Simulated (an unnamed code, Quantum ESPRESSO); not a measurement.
# OsRu in the Bh ordering: electron–phonon coupling with Quantum ESPRESSO, part 2 of 6

Each step names its level of theory.

So far. Step 2 (Tight relaxation): The largest force is now zero by symmetry and the largest stress component 2.0e-4 GPa. Step 3 (Second program, ground state): With these potentials, mesh and smearing the cell is at -0.39 GPa. The relaxed cell has a = 2.708, c = 4.283 Å (conventional setting).

The structure was built from a prototype and need not be the compound's stable phase.

## 4. Phonons and couplings with ph.x: Gaussian smearing of 0.2 eV

Level of this step: DFT PBEsol, scalar-relativistic, plane waves, GBRV ultrasoft pseudopotentials (Quantum ESPRESSO).

ph.x gives each mode's frequency and linewidth; λ of a mode follows from Gaussian double-delta sums over the k mesh, here at four widths.

File ph.in:

```
phonons and couplings
&INPUTPH
  prefix          = 'x'
  outdir          = './tmp'
  tr2_ph          = 1.0d-15
  fildyn          = 'x.dyn'
  fildvscf        = 'dvscf'
  ldisp           = .true.
  nq1             = 2
  nq2             = 2
  nq3             = 2
  electron_phonon = 'simple'
  el_ph_ngauss    = 0
  el_ph_sigma     = 0.00734986
  el_ph_nsigma    = 4
  alpha_mix(1)    = 0.5
  amass(1)        = 190.23
  amass(2)        = 101.07
/
```

The run is started by

```bash
OMP_NUM_THREADS=1 mpirun -n 4 ph.x -nk 4 -in ph.in > ph.x.log
```

Output:

```text
[banner, memory and clock lines left out]
Program PHONON v.7.5

     ./tmp/x.save/

     IMPORTANT: XC functional enforced from input :
     Exchange-correlation= PBESOL
                           (   1   4  10   8   0   0   0)
     Any further DFT definition will be discarded
     Please, verify this is what you really want

     G-vector sticks info

     negative rho (up, down):  2.002E-01 0.000E+00
     Reading collected, re-writing distributed wavefunctions in ./tmp/

     Dynamical matrices for ( 2, 2, 2)  uniform grid of q-points
     (   4 q-points):
       N         xq(1)         xq(2)         xq(3)
       1   0.000000000   0.000000000   0.000000000
       2   0.000000000   0.000000000  -0.316225311
       3   0.000000619  -0.577350269   0.000000000
       4   0.000000619  -0.577350269  -0.316225311

     Number and degeneracy of irreps per q-point
       N         xq(1)         xq(2)         xq(3)   N irreps
Eigenvectors exchange needed    1    3
Eigenvectors exchange needed    3    4
       1   0.000000000   0.000000000   0.000000000       4
        2   2   1   1
       2   0.000000000   0.000000000  -0.316225311       4
        1   1   2   2
       3   0.000000619  -0.577350269   0.000000000       6
     No degeneracy
       4   0.000000619  -0.577350269  -0.316225311       6
     No degeneracy

     Saving dvscf to file. Distribute only q points, not irreducible representations.

     Calculation of q =    0.0000000   0.0000000   0.0000000

     phonons and couplings

     bravais-lattice index     =            0
     lattice parameter (alat)  =       5.1183  a.u.
     unit-cell volume          =     183.6025 (a.u.)^3
     number of atoms/cell      =            2
     number of atomic types    =            2
     kinetic-energy cut-off    =      45.0000  Ry
     charge density cut-off    =     360.0000  Ry
     convergence threshold     =      1.0E-15
     beta                      =       0.5000
     number of iterations used =            4
     Exchange-correlation= PBESOL
                           (   1   4  10   8   0   0   0)

     celldm(1)=    5.11829  celldm(2)=    0.00000  celldm(3)=    0.00000
     celldm(4)=    0.00000  celldm(5)=    0.00000  celldm(6)=    0.00000

     crystal axes: (cart. coord. in units of alat)
               a(1) = (  1.0000  0.0000  0.0000 )
               a(2) = ( -0.5000  0.8660  0.0000 )
               a(3) = (  0.0000  0.0000  1.5812 )

     reciprocal axes: (cart. coord. in units 2 pi/alat)
               b(1) = (  1.0000  0.5774 -0.0000 )
               b(2) = ( -0.0000  1.1547  0.0000 )
               b(3) = (  0.0000 -0.0000  0.6325 )

     Atoms inside the unit cell:

     Cartesian axes

     site n.  atom      mass           positions (alat units)
        1  Os    190.2300   tau(    1) = (   -0.00000    0.57735    0.39529  )
        2  Ru    101.0700   tau(    2) = (    0.50000    0.28868    1.18586  )

     Computing dynamical matrix for
                    q = (   0.0000000   0.0000000   0.0000000 )

      7 Sym.Ops. (with q -> -q+G )

     G cutoff =  238.8869  (  21145 G-vectors)     FFT grid: ( 32, 32, 50)
     G cutoff =  119.4435  (   7415 G-vectors)  smooth grid: ( 24, 24, 36)

     number of k points=    48  Gaussian smearing, width (Ry)=  0.0147

     PseudoPot. # 1 for Os read from file:
     ./pseudo/Os.upf
     Pseudo is Ultrasoft + core correction, Zval = 16.0
     Using radial grid of  983 points,  8 beta functions with:
                l(1) =   0
                l(2) =   0
                l(3) =   1
                l(4) =   1
                l(5) =   2
                l(6) =   2
                l(7) =   3
                l(8) =   3
     Q(r) pseudized with  8 coefficients,  rinner =    1.150   1.150   1.150
                                                       1.150   1.150   1.150
                                                       1.150

     PseudoPot. # 2 for Ru read from file:
     ./pseudo/Ru.upf
     Pseudo is Ultrasoft + core correction, Zval = 16.0
     Using radial grid of  967 points,  6 beta functions with:
                l(1) =   0
                l(2) =   0
                l(3) =   1
                l(4) =   1
                l(5) =   2
                l(6) =   2
     Q(r) pseudized with  8 coefficients,  rinner =    1.300   1.300   1.300
                                                       1.300   1.300

     Mode symmetry, C_3h (-6)   point group:

     Atomic displacements:
     There are    4 irreducible representations

     Representation     1      2 modes -  To be done

     Representation     2      2 modes -  To be done

     Representation     3      1 modes -  To be done

     Representation     4      1 modes -  To be done

     Alpha used in Ewald sum =   2.8000

     negative rho (up, down):  2.002E-01 0.000E+00

     Representation #   1 modes #   1   2

     Self-consistent Calculation

     Pert. #  1: Fermi energy shift (Ry) =     0.0000E+00     0.0000E+00
     Pert. #  2: Fermi energy shift (Ry) =     2.8912E-19     0.0000E+00

      thresh= 1.000E-02 alpha_mix =  0.500 |ddv_scf|^2 =  6.651E-06

     Pert. #  1: Fermi energy shift (Ry) =    -2.8912E-19     2.9387E-39
     Pert. #  2: Fermi energy shift (Ry) =    -1.0842E-19     9.7958E-40

      thresh= 2.579E-04 alpha_mix =  0.500 |ddv_scf|^2 =  1.722E-07

     Pert. #  1: Fermi energy shift (Ry) =    -2.8912E-19     3.6734E-40
     Pert. #  2: Fermi energy shift (Ry) =     2.7105E-20     1.2245E-40

      thresh= 4.150E-05 alpha_mix =  0.500 |ddv_scf|^2 =  3.560E-09

     Pert. #  1: Fermi energy shift (Ry) =    -2.8912E-19     6.1224E-41
     Pert. #  2: Fermi energy shift (Ry) =    -1.8070E-20     3.0612E-41

      thresh= 5.967E-06 alpha_mix =  0.500 |ddv_scf|^2 =  6.944E-11

     Pert. #  1: Fermi energy shift (Ry) =    -3.0719E-19    -1.1479E-41
     Pert. #  2: Fermi energy shift (Ry) =     5.4210E-20    -3.8265E-42

      thresh= 8.333E-07 alpha_mix =  0.500 |ddv_scf|^2 =  2.627E-12

     Pert. #  1: Fermi energy shift (Ry) =    -2.8912E-19     0.0000E+00
     Pert. #  2: Fermi energy shift (Ry) =    -9.0350E-20     0.0000E+00

      thresh= 1.621E-07 alpha_mix =  0.500 |ddv_scf|^2 =  2.445E-14

     Pert. #  1: Fermi energy shift (Ry) =    -3.0719E-19     0.0000E+00
     Pert. #  2: Fermi energy shift (Ry) =    -2.7105E-19     0.0000E+00

      thresh= 1.564E-08 alpha_mix =  0.500 |ddv_scf|^2 =  2.683E-15

     Pert. #  1: Fermi energy shift (Ry) =    -3.2526E-19     0.0000E+00
     Pert. #  2: Fermi energy shift (Ry) =    -2.1684E-19     0.0000E+00

      thresh= 5.179E-09 alpha_mix =  0.500 |ddv_scf|^2 =  5.234E-17

     End of self-consistent calculation

     Convergence has been achieved

[...]
1.300   1.300

     atomic species   valence    mass     pseudopotential
     Os               16.00   190.23000     Os( 1.00)
     Ru               16.00   101.07000     Ru( 1.00)

      6 Sym. Ops. (no inversion) found

   Cartesian axes

     site n.     atom                  positions (alat units)
         1        Os     tau(   1) = (  -0.0000006   0.5773503   0.3952878  )
         2        Ru     tau(   2) = (   0.4999997   0.2886757   1.1858633  )

     number of k points=   272  Gaussian smearing, width (Ry)=  0.0147

     Number of k-points >= 100: set verbosity='high' to print them.

     Dense  grid:    21145 G-vectors     FFT dimensions: (  32,  32,  50)

     Smooth grid:     7415 G-vectors     FFT dimensions: (  24,  24,  36)

     The potential is recalculated from file :
     ./tmp/_ph0/x.q_4/x.save/charge-density

     negative rho (up, down):  2.002E-01 0.000E+00
     Starting wfcs are   26 atomic wfcs

     Band Structure Calculation
     Davidson diagonalization with overlap

     ethr =  3.13E-11,  avg # of iterations = 12.1

     End of band structure calculation

     Number of k-points >= 100: set verbosity='high' to print the bands.

     the Fermi energy is    25.2384 ev

     Writing config to output data dir ./tmp/_ph0/x.q_4/x.save/ :
     XML data file

     phonons and couplings

     bravais-lattice index     =            0
     lattice parameter (alat)  =       5.1183  a.u.
     unit-cell volume          =     183.6025 (a.u.)^3
     number of atoms/cell      =            2
     number of atomic types    =            2
     kinetic-energy cut-off    =      45.0000  Ry
     charge density cut-off    =     360.0000  Ry
     convergence threshold     =      1.0E-15
     beta                      =       0.5000
     number of iterations used =            4
     Exchange-correlation= PBESOL
                           (   1   4  10   8   0   0   0)

     celldm(1)=    5.11829  celldm(2)=    0.00000  celldm(3)=    0.00000
     celldm(4)=    0.00000  celldm(5)=    0.00000  celldm(6)=    0.00000

     crystal axes: (cart. coord. in units of alat)
               a(1) = (  1.0000  0.0000  0.0000 )
               a(2) = ( -0.5000  0.8660  0.0000 )
               a(3) = (  0.0000  0.0000  1.5812 )

     reciprocal axes: (cart. coord. in units 2 pi/alat)
               b(1) = (  1.0000  0.5774 -0.0000 )
               b(2) = ( -0.0000  1.1547  0.0000 )
               b(3) = (  0.0000 -0.0000  0.6325 )

     Atoms inside the unit cell:

     Cartesian axes

     site n.  atom      mass           positions (alat units)
        1  Os    190.2300   tau(    1) = (   -0.00000    0.57735    0.39529  )
        2  Ru    101.0700   tau(    2) = (    0.50000    0.28868    1.18586  )

     Computing dynamical matrix for
                    q = (   0.0000006  -0.5773503  -0.3162253 )

      3 Sym.Ops. (with q -> -q+G )

     G cutoff =  238.8869  (  21145 G-vectors)     FFT grid: ( 32, 32, 50)
     G cutoff =  119.4435  (   7415 G-vectors)  smooth grid: ( 24, 24, 36)

     number of k points=   272  Gaussian smearing, width (Ry)=  0.0147

     PseudoPot. # 1 for Os read from file:
     ./pseudo/Os.upf
     Pseudo is Ultrasoft + core correction, Zval = 16.0
     Using radial grid of  983 points,  8 beta functions with:
[...]
l(7) =   3
                l(8) =   3
     Q(r) pseudized with  8 coefficients,  rinner =    1.150   1.150   1.150
                                                       1.150   1.150   1.150
                                                       1.150

     PseudoPot. # 2 for Ru read from file:
     ./pseudo/Ru.upf
     Pseudo is Ultrasoft + core correction, Zval = 16.0
     Using radial grid of  967 points,  6 beta functions with:
                l(1) =   0
                l(2) =   0
                l(3) =   1
                l(4) =   1
                l(5) =   2
                l(6) =   2
     Q(r) pseudized with  8 coefficients,  rinner =    1.300   1.300   1.300
                                                       1.300   1.300

     Atomic displacements:
     There are    6 irreducible representations

     Representation     1      1 modes -  To be done

     Representation     2      1 modes -  To be done

     Representation     3      1 modes -  To be done

     Representation     4      1 modes -  To be done

     Representation     5      1 modes -  To be done

     Representation     6      1 modes -  To be done

     Alpha used in Ewald sum =   2.8000

     negative rho (up, down):  2.002E-01 0.000E+00

     Representation #   1 mode #   1

     Self-consistent Calculation

[...]
End of self-consistent calculation

     Convergence has been achieved

     Representation #   2 mode #   2

     Self-consistent Calculation

[...]
End of self-consistent calculation

     Convergence has been achieved

     Representation #   3 mode #   3

     Self-consistent Calculation

[...]
End of self-consistent calculation

     Convergence has been achieved

     Representation #   4 mode #   4

     Self-consistent Calculation

[...]
End of self-consistent calculation

     Convergence has been achieved

     Representation #   5 mode #   5

     Self-consistent Calculation

[...]
End of self-consistent calculation

     Convergence has been achieved

     Representation #   6 mode #   6

     Self-consistent Calculation

[...]
thresh= 3.046E-04 alpha_mix =  0.500 |ddv_scf|^2 =  3.958E-06

      thresh= 1.990E-04 alpha_mix =  0.500 |ddv_scf|^2 =  3.793E-08

      thresh= 1.948E-05 alpha_mix =  0.500 |ddv_scf|^2 =  3.725E-09

      thresh= 6.103E-06 alpha_mix =  0.500 |ddv_scf|^2 =  1.085E-11

      thresh= 3.294E-07 alpha_mix =  0.500 |ddv_scf|^2 =  2.255E-13

      thresh= 4.748E-08 alpha_mix =  0.500 |ddv_scf|^2 =  9.263E-15

      thresh= 9.624E-09 alpha_mix =  0.500 |ddv_scf|^2 =  2.569E-15

      thresh= 5.069E-09 alpha_mix =  0.500 |ddv_scf|^2 =  2.135E-16

     End of self-consistent calculation

     Convergence has been achieved

     Number of q in the star =    3
     List of q in the star:
          1   0.000000619  -0.577350269  -0.316225311
          2  -0.500000310   0.288674598  -0.316225311
          3   0.499999690   0.288675671  -0.316225311

     Diagonalizing the dynamical matrix

     q = (    0.000000619  -0.577350269  -0.316225311 )

 **************************************************************************
     freq (    1) =       4.304146 [THz] =     143.570855 [cm-1]
     freq (    2) =       4.321978 [THz] =     144.165670 [cm-1]
     freq (    3) =       4.421952 [THz] =     147.500435 [cm-1]
     freq (    4) =       6.122891 [THz] =     204.237673 [cm-1]
     freq (    5) =       7.652221 [THz] =     255.250615 [cm-1]
     freq (    6) =       7.702164 [THz] =     256.916543 [cm-1]
 **************************************************************************

     Gaussian Broadening:   0.007 Ry, ngauss=   0
     DOS = 12.736159 states/spin/Ry/Unit Cell at Ef= 25.254434 eV
     double delta at Ef =  0.305873
[...]
Gaussian Broadening:   0.015 Ry, ngauss=   0
     DOS =  8.976435 states/spin/Ry/Unit Cell at Ef= 25.238438 eV
     double delta at Ef = 35.257583
[...]
Gaussian Broadening:   0.022 Ry, ngauss=   0
     DOS =  9.234083 states/spin/Ry/Unit Cell at Ef= 25.248014 eV
     double delta at Ef = 87.497522
[...]
lambda(    5)=  0.0201   gamma=   10.40 GHz
     lambda(    6)=  0.0478   gamma=   25.00 GHz

     Gaussian Broadening:   0.029 Ry, ngauss=   0
     DOS =  9.363273 states/spin/Ry/Unit Cell at Ef= 25.266745 eV
     double delta at Ef =114.401460
     lambda(    1)=  0.0539   gamma=    8.92 GHz
     lambda(    2)=  0.0864   gamma=   14.43 GHz
     lambda(    3)=  0.1568   gamma=   27.41 GHz
     lambda(    4)=  0.0612   gamma=   20.52 GHz
     lambda(    5)=  0.0299   gamma=   15.65 GHz
     lambda(    6)=  0.0600   gamma=   31.84 GHz
```

This step gave:

| Quantity | Value |
| --- | --- |
| highest frequency, solved or plainly interpolated | 256.9 cm⁻¹ |
| omega log against width | 20.62, 20.4, 20.41, 20.5 meV, at widths 0.1 to 0.4 eV |

As ph.x prints them, no sum rule imposed; at the zone centre the sum is no linewidth. Double-delta sums:

| q1 | q2 | q3 | star | mode | omega (meV) | lambda_q, sigma 0.1 eV | lambda_q, sigma 0.2 eV | lambda_q, sigma 0.3 eV | lambda_q, sigma 0.4 eV | half width at sigma 0.2 (meV) |
| --- | --- | --- | --- | --- | --- | --- | --- | --- | --- | --- |
| 0 | 0 | 0 | 1 | 1 | -0.4276 | 0 | 0 | 0 | 0 | 0 |
| 0 | 0 | 0 | 1 | 2 | -0.4276 | 0 | 0 | 0 | 0 | 0 |
| 0 | 0 | 0 | 1 | 3 | -0.3866 | 0 | 0 | 0 | 0 | 0 |
| 0 | 0 | 0 | 1 | 4 | 22.45 | 0.2926 | 0.257 | 0.1968 | 0.1574 | 0.2683 |
| 0 | 0 | 0 | 1 | 5 | 22.45 | 0.2926 | 0.257 | 0.1968 | 0.1574 | 0.2683 |
| 0 | 0 | 0 | 1 | 6 | 31.09 | 0.0872 | 0.0438 | 0.0304 | 0.0271 | 0.08784 |
| 0 | 0 | -0.5 | 1 | 1 | 13.14 | 0 | 0.0118 | 0.0295 | 0.0388 | 0.004218 |
| 0 | 0 | -0.5 | 1 | 2 | 13.14 | 0 | 0.0118 | 0.0295 | 0.0388 | 0.004218 |
| 0 | 0 | -0.5 | 1 | 3 | 18.05 | 0 | 0.014 | 0.037 | 0.0483 | 0.009429 |
| 0 | 0 | -0.5 | 1 | 4 | 18.05 | 0 | 0.014 | 0.037 | 0.0483 | 0.009429 |
| 0 | 0 | -0.5 | 1 | 5 | 21.16 | 0 | 0.0011 | 0.0051 | 0.0129 | 0.001075 |
| 0 | 0 | -0.5 | 1 | 6 | 28.57 | 0 | 0.0017 | 0.0064 | 0.0122 | 0.002854 |
| 0 | -0.5 | 0 | 3 | 1 | 15.14 | 0.0606 | 0.0383 | 0.07 | 0.0948 | 0.0182 |
| 0 | -0.5 | 0 | 3 | 2 | 16.31 | 1.066 | 0.6376 | 0.4392 | 0.3397 | 0.3517 |
| 0 | -0.5 | 0 | 3 | 3 | 20.78 | 0.5869 | 0.3465 | 0.2983 | 0.2742 | 0.3102 |
| 0 | -0.5 | 0 | 3 | 4 | 23.47 | 0.7163 | 0.4127 | 0.276 | 0.208 | 0.4711 |
| 0 | -0.5 | 0 | 3 | 5 | 25.59 | 0.0898 | 0.0618 | 0.0841 | 0.0895 | 0.08387 |
| 0 | -0.5 | 0 | 3 | 6 | 28.71 | 0.4582 | 0.2309 | 0.1719 | 0.1595 | 0.3946 |
| 0 | -0.5 | -0.5 | 3 | 1 | 17.8 | 1.00e-4 | 0.0237 | 0.0459 | 0.0539 | 0.01559 |
| 0 | -0.5 | -0.5 | 3 | 2 | 17.87 | 1.00e-4 | 0.0288 | 0.0726 | 0.0864 | 0.01907 |
| 0 | -0.5 | -0.5 | 3 | 3 | 18.29 | 3.00e-4 | 0.0809 | 0.1499 | 0.1568 | 0.05612 |
| 0 | -0.5 | -0.5 | 3 | 4 | 25.32 | 1.00e-4 | 0.0206 | 0.0517 | 0.0612 | 0.02734 |
| 0 | -0.5 | -0.5 | 3 | 5 | 31.65 | 1.00e-4 | 0.0079 | 0.0201 | 0.0299 | 0.01638 |
| 0 | -0.5 | -0.5 | 3 | 6 | 31.85 | 2.00e-4 | 0.0212 | 0.0478 | 0.06 | 0.04458 |

Mean over the q mesh without its centre; few wavevectors enter, so none of the widths can be taken as converged. Table of coupling constant λ, lambda by Gaussian width:

| Gaussian width (eV) | coupling constant λ, lambda |
| --- | --- |
| 0.100 | 1.28 |
| 0.200 | 0.827 |
| 0.300 | 0.761 |
| 0.400 | 0.720 |

λ runs from 1.28 at 0.1 eV to 0.720 at 0.4 eV.

(Part 2 of 6 ends here.)

[Logs are printed without paths, hosts, clocks, repeated set-up lines and the standing remarks that a program may print on its own settings, such as how far it seeks lower states.]

[Hosts, paths, dates, database ids (printed as entryN), source tags and the programs' standing remarks are cut or masked in the printed files.]
